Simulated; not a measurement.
## CuN3 (built on the sites of a database entry of Sb3Au), mode at Γ of 1166.6i cm⁻¹, pattern of space group no. 119: energy from the parent against largest atomic shift, fitted and tested on a withheld row

System: CuN3 (built on the sites of a database entry of Sb3Au), mode at Γ of 1166.6i cm⁻¹, pattern of space group no. 119, 3 N and 1 Cu in the cell. Cell as run: a = 3.376, b = 3.376, c = 3.376 Å, angles 109.5, 109.5, 109.5°, 4 atoms. From the study “CuN3 (built on the sites of a database entry of Sb3Au): following an unstable mode”.

Method: DFT LDA, scalar-relativistic, plane waves, PAW. Settings shared by all rows: cutoff 420 eV, Methfessel-Paxton occupations, smearing width 0.2 eV. Each path keeps the symmetry of its pattern, so a lower phase may lie along a pattern not tried. The volume moved by more than a tenth on the k mesh of the start, so the energy gain is rough. The starting cell was built on a prototype and not taken from a measurement, so the phase need not exist.

Results; the value marked ? is withheld:

| largest atomic shift (Å) | energy from the parent (meV/atom) |
| --- | --- |
| 0 | 0 |
| 0.04 | ? |
| 0.08 | -79 |
| 0.14 | -184 |
| 0.22 | -331 |
| 0.32 | -469 |
| 0.45 | -70 |
| 0.6 | 6153 |

**Question.** What energy from the parent should the row at largest atomic shift = 0.04 Å hold? Fit a suitable law to the other rows.

**Law.** Measured from the parent, where it is zero, the energy is expanded in even powers of the amplitude, as for a mode whose two signs are alike. In symbols, E = c2 u² + c4 u⁴ + c6 u⁶, with energy from the parent in meV/atom.

**Fit.** Least squares on 6 rows gives c2 = -5643.6, c4 = -20032.1 and c6 = 231012.

| largest atomic shift (Å) | computed | fit | computed − fit |
| --- | --- | --- | --- |
| 0.08 | -79 | -36.9 | -42.1 |
| 0.14 | -184 | -116.6 | -67.4 |
| 0.22 | -331 | -293.9 | -37.1 |
| 0.32 | -469 | -539.9 | 70.9 |
| 0.45 | -70 | -46.0 | -24.0 |
| 0.6 | 6153 | 6150.2 | 2.8 |

The quadratic term is negative, so the parent is unstable along this mode; the fit's minimum lies at u = 0.352 Å, 567 meV/atom down.

**Prediction.** At largest atomic shift = 0.04 Å the law predicts -9.1 meV/atom. The computed value is -24 meV/atom, 14.9 below the prediction. The row lies between zero, where the law vanishes, and the first fitted row, so this is an interpolation. The miss is smaller than the rms residual of the fit, 47.1.

Measured cost of this study's runs, whether or not they are used above (LDA, CuN3, 4 atoms, cutoff 420 eV), all on 8 threads of Intel Xeon Platinum 8259CL at 2.50GHz (Skylake/Cascade Lake), shared host:

| run | k-mesh | q-mesh | runs | wall time |
| --- | --- | --- | --- | --- |
| SCF | 6×6×6 | – | 1 | 0.45 s |
| cell relaxation | 6×6×6 | – | 1 | 2.6 s |
| cell relaxation | 16×16×16 | – | 2 | 2.5 to 3.4 s each |
| SCF | 16×16×16 | – | 10 | 1.2 to 5 s each |
| DFPT phonons | 16×16×16 | – | 1 | 23 s |
| DFPT phonons | 16×16×16 | 4×4×4 | 1 | 12 min |

[Hosts, paths, dates, database ids (printed as entryN), source tags and the programs' standing remarks are cut or masked in the printed files.]
